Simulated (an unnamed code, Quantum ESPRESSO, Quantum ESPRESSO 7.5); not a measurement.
# 1T-TiSe2, layer by layer

What does each added layer of 1T-TiSe2 bring in screening, and what does it do to the gap?

Main program and level: Quantum ESPRESSO 7.5; plane-wave DFT, PBE, GBRV ultrasoft pseudopotentials (geometry by the unnamed code with PAW datasets; geometry under PBE and PBE-D3(BJ)).

## 1. Starting point

The cell holds 3 atoms: 2 Se and 1 Ti. Cell: a = 3.540 Å, b = 3.540 Å, c = 20.405 Å, α = 90.0°, β = 90.0°, γ = 120.0°. It derives from TiSe2. Vacuum lies along c.

## 2. Geometry from the unnamed code, 1 layer

The geometry comes first, from a plane-wave PAW code, so that the later runs on this slab share one structure.

The input, input.yaml:

```yaml
crystal:
  lattice:
    - [3.54, 0.0, 0.0]
    - [-1.77, 3.0657299294, 0.0]
    - [0.0, 0.0, 20.4049375912]
  atoms:
    - { symbol: Se, position: [0.6666666667, 0.3333333333, 0.4165658416] }
    - { symbol: Ti, position: [0.0, 0.0, 0.5] }
    - { symbol: Se, position: [0.3333333333, 0.6666666667, 0.5834341584] }
kpoints:
  mp_grid: { grid: [12, 12, 1] }
hamiltonian:
  xc: pbe
scf:
  occupations: { method: fermi_dirac, width: 0.05 }
  convergence: { dr2_threshold: 1.0e-08 }
efield:
  axis: 3
  dipole_correction: true
  ramp_position: 0.97
  ramp_width: 0.04
relax:
  f_tol: 0.01
  cell: { fix: [c, alpha, beta] }
output:
  write_potential: true
  write_density: true
  volumetric_format: npy
```

Started as:

```sh
> dft run input.yaml --threads 8 --pin off --max-ram 16384MiB --backend cpu --events-out ev --progress --plain --runs-dir out
```

Numbers of over 12 decimals in the logs are rounded to 6 here.

What it wrote:

```text
Warning: relax.cell: scf.convergence.dr2_threshold = 1e-8 eV is looser than the 3e-10 eV advised for a relaxation that steers and ends on the stress (1e-10 eV for each atom of the cell: 3). What an SCF threshold leaves in a stress goes as its square root, and in the free energy as the threshold itself, and one threshold admits the most on a small cell: [figures from the program's tests cut] Set scf.convergence.dr2_threshold to 3e-10 eV or tighter. The threshold is an SCF's pass mark: one that does not reach it within its budget of iterations ends unconverged, or closes short of it on a stop that the run arms, and scf.convergence.dr2_threshold's page says what that costs each kind of run
Engine: dft, aarch64-unknown-linux-gnu
Pseudopotentials: kind: paw
Pseudopotential: Se, paw, valence charge 16, recommended cutoff 420 eV (normal), Se.paw
Pseudopotential: Ti, paw, valence charge 12, recommended cutoff 420 eV (normal), Ti.paw
Functional definition: PBE
  parameter kappa = 0.804
  parameter beta = 0.066725
  exchange = pbe_x(kappa = kappa, mu = beta*pi^2/3)
  correlation = pbe_c(beta = beta)
Crystal: 3 atoms, lattice volume = 221.448 Å³
Basis set: ecut = 420 eV, 4311 PW (Γ), exchange–correlation on 48×48×288 points (8 copies of the dense FFT grid, shifted against one another)
Bands: 27, of which v1, the nominal top of the filled ones, is band 22 counted from 1 (21 counted from 0)
Symmetry: 6 space group operations
k-points: 19 of 144 (time reversal used)
Non-local potential: Se, projectors of the file, l = 0: 2, l = 1: 2, l = 2: 3, l = 3: 1
Non-local potential: Ti, projectors of the file, l = 0: 3, l = 1: 2, l = 2: 3, l = 3: 1
PAW form: soft (Blöchl's): semilocal exchange-correlation on the pseudo side does not see the compensation charge
PAW one-centre angular grid: Se, 590 points (default); XC on 64 Gauss nodes
PAW one-centre angular grid: Ti, 590 points (default); XC on 64 Gauss nodes
Initial density: superposition of atomic densities (neutral atoms: chi_scale 0, normalization atom), corrected by the library's trained network
Initial wavefunctions: pseudopotential atomic-orbital guess
Functional: x = pbe(κ = 0.804, μ = 0.219515), c = pbe(β = 0.066725)
SCF iter   1: F=—  HF=-13440.968884 eV  |F-HF|=—  |Δ(HF+E_count)|=         —  Δρ=9.19e-4  dr2=1.63e-3  ethr=1.77e-3  p=0.000 e·Å  D=6.80e-5 V/Å  ΔV_dip=-0.00 eV  dr2_dipole=7.36e-11  V_vac-E_F(+/−)=5.45/5.46 eV  ⟨swp⟩=7.6  Hψ=2376  notcnv=0
efield: sawtooth ramp at fractional position 0.9700 (set: `efield.ramp_position`, or a place that a band, a saddle search or an elastic batch's reference lends), width 0.0400; the density the first Hamiltonian is built on has a dipole p = 0.000 e·Å; the dipole correction subtracts the counter field D = 6.80e-5 V/Å, which shifts the + side's vacuum level by -0.00 eV against the − side's; the planar-averaged density in the ramp window peaks in size at 1.5e-5 e/Å³
preconditioner: auto → LDOS  [insulator: Δε(μ)=0.127 eV  Ē_g=6.619 eV  σ=0.050 eV  W_gap=0.55  n_scr=30 (ndim 8)  ℏωp=10.0 eV  f_vac=0.667  D(μ)=0.80/eV (n_scr^D=4)  ε∞_Penn≈3.3  β→1.0]
SCF iter   2: F=—  HF=-13440.970549 eV  |F-HF|=—  |Δ(HF+E_count)|=   1.67e-3  Δρ=3.86e-4  dr2=3.01e-4  ethr=3.71e-6  p=0.000 e·Å  D=4.36e-5 V/Å  ΔV_dip=-0.00 eV  dr2_dipole=3.58e-8  V_vac-E_F(+/−)=5.34/5.34 eV  ⟨swp⟩=2.8  Hψ=1154  notcnv=0
SCF iter   3: F=—  HF=-13440.970485 eV  |F-HF|=—  |Δ(HF+E_count)|=   6.38e-5  Δρ=1.70e-4  dr2=8.07e-5  ethr=6.83e-7  p=-0.000 e·Å  D=-2.85e-5 V/Å  ΔV_dip=0.00 eV  dr2_dipole=5.12e-8  V_vac-E_F(+/−)=5.35/5.35 eV  ⟨swp⟩=2.8  Hψ=1007  notcnv=0
SCF iter   4: F=—  HF=-13440.970470 eV  |F-HF|=—  |Δ(HF+E_count)|=   1.55e-5  Δρ=8.07e-5  dr2=3.27e-5  ethr=1.83e-7  p=0.000 e·Å  D=1.63e-5 V/Å  ΔV_dip=-0.00 eV  dr2_dipole=2.91e-8  V_vac-E_F(+/−)=5.35/5.35 eV  ⟨swp⟩=2.0  Hψ=626  notcnv=0
SCF iter   5: F=—  HF=-13440.970465 eV  |F-HF|=—  |Δ(HF+E_count)|=   4.48e-6  Δρ=3.28e-5  dr2=2.96e-6  ethr=7.44e-8  p=0.000 e·Å  D=4.01e-6 V/Å  ΔV_dip=-0.00 eV  dr2_dipole=1.02e-9  V_vac-E_F(+/−)=5.35/5.35 eV  ⟨swp⟩=1.2  Hψ=517  notcnv=0
SCF iter   6: F=—  HF=-13440.970510 eV  |F-HF|=—  |Δ(HF+E_count)|=   4.46e-5  Δρ=9.16e-6  dr2=2.77e-7  ethr=6.74e-9  p=0.000 e·Å  D=1.48e-6 V/Å  ΔV_dip=-0.00 eV  dr2_dipole=1.89e-10  V_vac-E_F(+/−)=5.35/5.35 eV  ⟨swp⟩=2.0  Hψ=647  notcnv=0
SCF iter   7: F=-13440.970510 eV  HF=-13440.970510 eV  |F-HF|=6.64e-8  |Δ(HF+E_count)|=   5.61e-8  Δρ=1.93e-6  dr2=7.40e-9  ethr=2.27e-11  p=0.000 e·Å  D=5.16e-7 V/Å  ΔV_dip=-0.00 eV  dr2_dipole=2.59e-12  V_vac-E_F(+/−)=5.35/5.35 eV  ⟨swp⟩=8.1  Hψ=3400  notcnv=0
SCF 1 converged in 7 iterations: F = -13440.970510 eV  dr2 = 7.40e-9
  greatest PAW one-centre occupation: 1.000 electrons in one spin orbital (limit 2), on the Se atom at site 0 (counted from 0), in its partial waves of l = 2
relax step   1: F+E_penalty+E_count = -13440.97051017 eV  Δ(F+E_penalty+E_count) = +0.000e0 eV  max|allowed force component| = 1.393e0 eV/Å  Δτ_max = 0.0000 Å  P = -2.079 GPa  Ω = 221.448 Å³  fix = [c, alpha, beta]  reactions: c -3.430 GPa  (7 SCF iters, accepted)
Crystal: 3 atoms, lattice volume = 220.150 Å³
Basis set: ecut = 420 eV, 4299 PW (Γ), exchange–correlation on 48×48×288 points (8 copies of the dense FFT grid, shifted against one another)
Initial density: handed on by an earlier stage of this run
Initial wavefunctions: those handed on with the density
iter 1 solved again at ethr=6.93e-4 eV; its pass at ethr=3.10e-3 eV (dr2=3.05e-1 eV) is discarded
SCF iter   1: F=—  HF=-13441.207169 eV  |F-HF|=—  |Δ(HF+E_count)|=         —  Δρ=7.34e-3  dr2=3.05e-1  ethr=6.93e-4  p=-0.000 e·Å  D=-7.80e-6 V/Å  ΔV_dip=0.00 eV  dr2_dipole=5.40e-10  V_vac-E_F(+/−)=5.54/5.54 eV  ⟨swp⟩=1.2  Hψ=2499  notcnv=0
efield: sawtooth ramp at fractional position 0.9700 (set: `efield.ramp_position`, or a place that a band, a saddle search or an elastic batch's reference lends), width 0.0400; the density the first Hamiltonian is built on has a dipole p = -0.000 e·Å; the dipole correction subtracts the counter field D = -7.80e-6 V/Å, which shifts the + side's vacuum level by +0.00 eV against the − side's; the planar-averaged density in the ramp window peaks in size at 1.5e-5 e/Å³
preconditioner: auto → LDOS  [metal: Δε(μ)=0.076 eV  Ē_g=7.002 eV  σ=0.050 eV  W_gap=0.34  n_scr=30 (ndim 8)  ℏωp=10.0 eV  f_vac=0.688  D(μ)=0.92/eV (n_scr^D=4)  β→1.0]
[...]
SCF iter   4: F=—  HF=-13441.191701 eV  |F-HF|=—  |Δ(HF+E_count)|=   2.23e-4  Δρ=7.26e-5  dr2=1.90e-5  ethr=4.75e-6  p=-0.000 e·Å  D=-2.72e-7 V/Å  ΔV_dip=0.00 eV  dr2_dipole=3.30e-10  V_vac-E_F(+/−)=5.36/5.36 eV  ⟨swp⟩=2.0  Hψ=666  notcnv=0
SCF iter   5: F=—  HF=-13441.191683 eV  |F-HF|=—  |Δ(HF+E_count)|=   1.85e-5  Δρ=2.32e-5  dr2=1.65e-6  ethr=4.33e-8  p=-0.000 e·Å  D=-3.24e-6 V/Å  ΔV_dip=0.00 eV  dr2_dipole=5.24e-11  V_vac-E_F(+/−)=5.36/5.36 eV  ⟨swp⟩=4.0  Hψ=1106  notcnv=0
SCF iter   6: F=—  HF=-13441.191724 eV  |F-HF|=—  |Δ(HF+E_count)|=   4.14e-5  Δρ=7.82e-6  dr2=6.59e-8  ethr=3.76e-9  p=-0.000 e·Å  D=-2.07e-6 V/Å  ΔV_dip=0.00 eV  dr2_dipole=6.21e-13  V_vac-E_F(+/−)=5.36/5.36 eV  ⟨swp⟩=2.0  Hψ=665  notcnv=0
SCF iter   7: F=-13441.191724 eV  HF=-13441.191724 eV  |F-HF|=5.78e-8  |Δ(HF+E_count)|=   3.22e-7  Δρ=2.38e-6  dr2=8.60e-9  ethr=2.27e-11  p=-0.000 e·Å  D=-2.36e-6 V/Å  ΔV_dip=0.00 eV  dr2_dipole=9.45e-13  V_vac-E_F(+/−)=5.36/5.36 eV  ⟨swp⟩=9.1  Hψ=3132  notcnv=0
SCF 3 converged in 7 iterations: F = -13441.191724 eV  dr2 = 8.60e-9
relax step   3: F+E_penalty+E_count = -13441.19172449 eV  Δ(F+E_penalty+E_count) = -2.164e-2 eV  max|allowed force component| = 6.038e-2 eV/Å  Δτ_max = 0.0463 Å  P = -0.109 GPa  Ω = 221.663 Å³  energy of the carried Pulay correction = -4.222e-6 eV  fix = [c, alpha, beta]  reactions: c -0.136 GPa  (7 SCF iters, accepted)
[...]
relax step   4: F+E_penalty+E_count = -13441.19212124 eV  Δ(F+E_penalty+E_count) = -3.968e-4 eV  max|allowed force component| = 2.401e-3 eV/Å  Δτ_max = 0.0048 Å  P = -0.007 GPa  Ω = 221.385 Å³  energy of the carried Pulay correction = +1.248e-6 eV  fix = [c, alpha, beta]  reactions: c -0.006 GPa  (6 SCF iters, accepted)
Initial wavefunctions: pseudopotential atomic-orbital guess (no wavefunctions were taken with the density)
iter 1 solved again at ethr=1.39e-7 eV; its pass at ethr=3.10e-3 eV (dr2=6.13e-5 eV) is discarded
SCF iter   1: F=—  HF=-13441.192094 eV  |F-HF|=—  |Δ(HF+E_count)|=         —  Δρ=8.50e-7  dr2=1.37e-9  ethr=1.39e-7  p=-0.000 e·Å  D=-2.68e-6 V/Å  ΔV_dip=0.00 eV  dr2_dipole=3.76e-13  V_vac-E_F(+/−)=5.36/5.36 eV  ⟨swp⟩=4.0  Hψ=3852  notcnv=0
efield: sawtooth ramp at fractional position 0.9700 (set: `efield.ramp_position`, or a place that a band, a saddle search or an elastic batch's reference lends), width 0.0400; the density the first Hamiltonian is built on has a dipole p = -0.000 e·Å; the dipole correction subtracts the counter field D = -2.68e-6 V/Å, which shifts the + side's vacuum level by +0.00 eV against the − side's; the planar-averaged density in the ramp window peaks in size at 6.7e-6 e/Å³
eigensolver tolerance schedule: the retry pair's looser diagonalisation over-reported the residual by 44801.09 of it (diagonalisation noise at an unbounded share of the residual, at the tolerance the schedule requests for it); recorded, not acted on — ethr = c·dr2/N_el stays at c = 1.0e-1
preconditioner: auto → LDOS  [metal: Δε(μ)=0.041 eV  Ē_g=6.984 eV  σ=0.050 eV  W_gap=0.20  n_scr=30 (ndim 8)  ℏωp=10.0 eV  f_vac=0.681  D(μ)=1.02/eV (n_scr^D=4)  β→1.0]
SCF iter   2: F=—  HF=-13441.192120 eV  |F-HF|=—  |Δ(HF+E_count)|=   2.58e-5  Δρ=8.30e-7  dr2=4.72e-9  ethr=3.11e-12  p=-0.000 e·Å  D=-2.88e-6 V/Å  ΔV_dip=0.00 eV  dr2_dipole=2.94e-12  V_vac-E_F(+/−)=5.36/5.36 eV  ⟨swp⟩=13.6  Hψ=3862  notcnv=0
SCF iter   3: F=-13441.192120 eV  HF=-13441.192120 eV  |F-HF|=8.00e-11  |Δ(HF+E_count)|=   1.34e-9  Δρ=2.96e-7  dr2=1.67e-10  ethr=3.11e-12  p=-0.000 e·Å  D=-2.64e-6 V/Å  ΔV_dip=0.00 eV  dr2_dipole=1.52e-14  V_vac-E_F(+/−)=5.36/5.36 eV  ⟨swp⟩=6.0  Hψ=2995  notcnv=0
SCF 5 converged in 3 iterations: F = -13441.192120 eV  dr2 = 1.67e-10
relax step   5: F+E_penalty+E_count = -13441.19211994 eV  Δ(F+E_penalty+E_count) = +1.303e-6 eV  max|allowed force component| = 2.405e-3 eV/Å  Δτ_max = 0.0000 Å  P = -0.007 GPa  Ω = 221.385 Å³  fix = [c, alpha, beta]  reactions: c -0.005 GPa  stress off target by 7.27e-3 GPa on what of the cell is left free  SCF on the basis re-selected at this cell (its energy is not comparable with the rows above)  (3 SCF iters)
basis re-selected at this cell: Δ(F+E_penalty+E_count) = +1.303e-6 eV, ΔP = +0.000 GPa vs the last step (what re-selecting the basis moved, of the pressure what is left beyond the Pulay correction that the steps carried, after the strain that the cell walked since its last selection, with what the two solves' SCF thresholds leave and, on support functions, any second-order correction that the steps lacked; it is no m [...]
WARN: The input density's exchange-correlation potential varies sharply where the density is thin. Do not read a vacuum level from v_tot or v_xc, or from such a field of the output density. On a cell that repeats whose density bears no net charge and no dipole along the vacuum's axis use v_es (v_loc + v_h of the components); under efield.dipole_correction with no amplitude use v_es + v_field, which holds any external [...]
SCF converged after 3 iterations
Free energy (F): -13441.192120 eV
Harris-Foulkes:  -13441.192120 eV  (|F-HF|=8.00e-11)
Internal energy: -13441.184381 eV  (E = F + TS)
E sigma→0 (E₀):  -13441.188251 eV
Entropy (-TS):   -0.007739 eV (-2.580 meV/atom)
Fermi energy:    -0.965179 eV
Dipole field:    D = -0.000002 V/Å  (p = -0.000003 e·Å, saw-weighted, corrected)
Work function:   Φ+ = 5.3552 eV   Φ− = 5.3552 eV
Levels:          The Fermi level and band energies are counted from a zero that moves with the ramp; work functions are not
--- Per-component energies (eV) ---
  E_band       = -1385.091395
  E_kinetic    = 508.343754
  E_local      = -37424.610673  (includes V_loc(G=0)·N_el)
  E_nonlocal   = -1185.253444
  E_hartree    = 18383.023926
  E_xc         = -306.442236
  E_vxc        = -318.964762  (∫ρ·V_xc dr)
  E_paw        = -4868.809527  (= ΣΔE_a)
  E_vpaw       = 269.348530  (= ΣTr[D̂ρ^β])
  E_aug_tail   = -0.001098  (compensation charges beyond the density's cutoff)
  E_efield     = 0.000000  (sawtooth field / dipole correction)
  E_vefield    = 0.000022  (∫n·V_field dr)
  E_ewald      = 11452.564916
  E_smearing   = -0.007739  (= −TS)
  E_closure    = 0.000000  (closes the sum)
  Σ components = -13441.192120   (vs F -13441.192120, Δ=0.00e0)
--- Forces (eV/Å), atoms counted from 1 ---
  atom   1  Se    -0.00000000     0.00000000     0.00240025
  atom   2  Ti     0.00000000     0.00000000     0.00000494
  atom   3  Se     0.00000000    -0.00000000    -0.00240517
  max |Σ_I F_I| component: 1.05e-8 eV/Å
--- Stress (GPa, compression-positive) ---
       -0.007267       0.000000       0.000000
        0.000000      -0.007267      -0.000000
        0.000000      -0.000000      -0.005352
  P = ⅓ Tr σ = -0.0066 GPa (-0.066 kbar)
--- Band table (eV; the first three rows and the last of 19) ---
  k-point 0: bands = [... 18 lower, -3.1173, -2.3436, -0.4865, -0.4865, -0.4726, -0.4726, -0.1287, 2.5301, ... 1 higher]
  k-point 1: bands = [... 18 lower, -3.0977, -2.0998, -1.3344, -1.0062, -0.3534, 0.0075, 0.1568, 2.1478, ... 1 higher]
  k-point 2: bands = [... 18 lower, -3.0573, -2.5121, -1.8657, -1.4774, -0.4633, 0.3501, 0.4170, 1.6334, ... 1 higher]
  k-point 18: bands = [... 18 lower, -4.8459, -3.5912, -3.1947, -3.1946, 0.1781, 0.4869, 0.4869, 1.9445, ... 1 higher]
--- Relaxed structure (4 steps of the walk, 4 accepted, 1 SCFs on fresh bases) ---
  F+E_penalty+E_count = -13441.19211994 eV   max|allowed force component| = 2.405e-3 eV/Å   (the final SCF, on the basis selected at the relaxed cell)
  cell:  # Å, volume = 221.3849 Å³
    - [3.539493, 0.0, 0]
    - [-1.769747, 3.065291, 0]
    - [0, 0, 20.4049375912]
  atoms:
    - { symbol: Se, position: [0.666667, 0.333333, 0.424084] }
    - { symbol: Ti, position: [0, 0, 0.500000] }
    - { symbol: Se, position: [0.333333, 0.666667, 0.575916] }
```

Wall time 7.1 s (8 threads of Arm Neoverse V1, shared host); peak memory 0.68 GiB.

Relaxation path:

| step | energy less that of the first step (eV) | largest force component (eV/Å) | pressure (GPa) | volume (Å³) |
| --- | --- | --- | --- | --- |
| 1 | 0.0000 | 1.3925 | -2.08 | 221.45 |
| 2 | -0.1996 | 0.4814 | 0.79 | 220.15 |
| 3 | -0.2212 | 0.0604 | -0.11 | 221.66 |
| 4 | -0.2216 | 0.0024 | -0.01 | 221.38 |
| 5* | -0.2216 | 0.0024 | -0.01 | 221.38 |

Relaxation steps marked * repeat the geometry before them on a plane-wave basis chosen anew for their cell, so energy and pressure can jump there.

| cell as run | before | after | change |
| --- | --- | --- | --- |
| a (Å) | 3.540 | 3.539 | -0.0 % |
| b (Å) | 3.540 | 3.539 | -0.0 % |

The atoms that moved most (Å, along periodic axes as changes of fractional coordinates times the final cell, across vacuum about the mean position):

| atom | dx | dy | dz | length |
| --- | --- | --- | --- | --- |
| Se1 | 0.000 | 0.000 | 0.153 | 0.153 |
| Se3 | 0.000 | 0.000 | -0.153 | 0.153 |

Final coordinates:

```xyz
3
Lattice="3.5395 0.0000 0.0000 -1.7697 3.0653 0.0000 0.0000 0.0000 20.4049" Properties=species:S:1:pos:R:3
Se    1.7697    1.0218    8.6534
Ti    0.0000    0.0000   10.2025
Se    0.0000    2.0435   11.7515
```

This step gave:

| Quantity | Value |
| --- | --- |
| free energy | -13441.1921 eV |
| energy at zero smearing | -13441.1883 eV |
| smearing term TS | 0.007739 eV |
| Fermi energy | -0.9652 eV |
| symmetry operations | 6 |
| work function of the upper face | 5.355 eV |
| work function of the lower face | 5.355 eV |
| dipole along the normal | -3.04e-6 e·Å |

[end of part 1 of 8]

[Logs are printed without paths, hosts, clocks, repeated set-up lines and the standing remarks that a program may print on its own settings, such as how far it seeks lower states.]

[Hosts, paths, dates, database ids (printed as entryN), source tags and the programs' standing remarks are cut or masked in the printed files.]

[Maps of the electrostatic potential energy from the unnamed code leave out the sawtooth potential of an applied field or a dipole correction, so their vacuum need not be flat; planar profiles and work functions include it.]
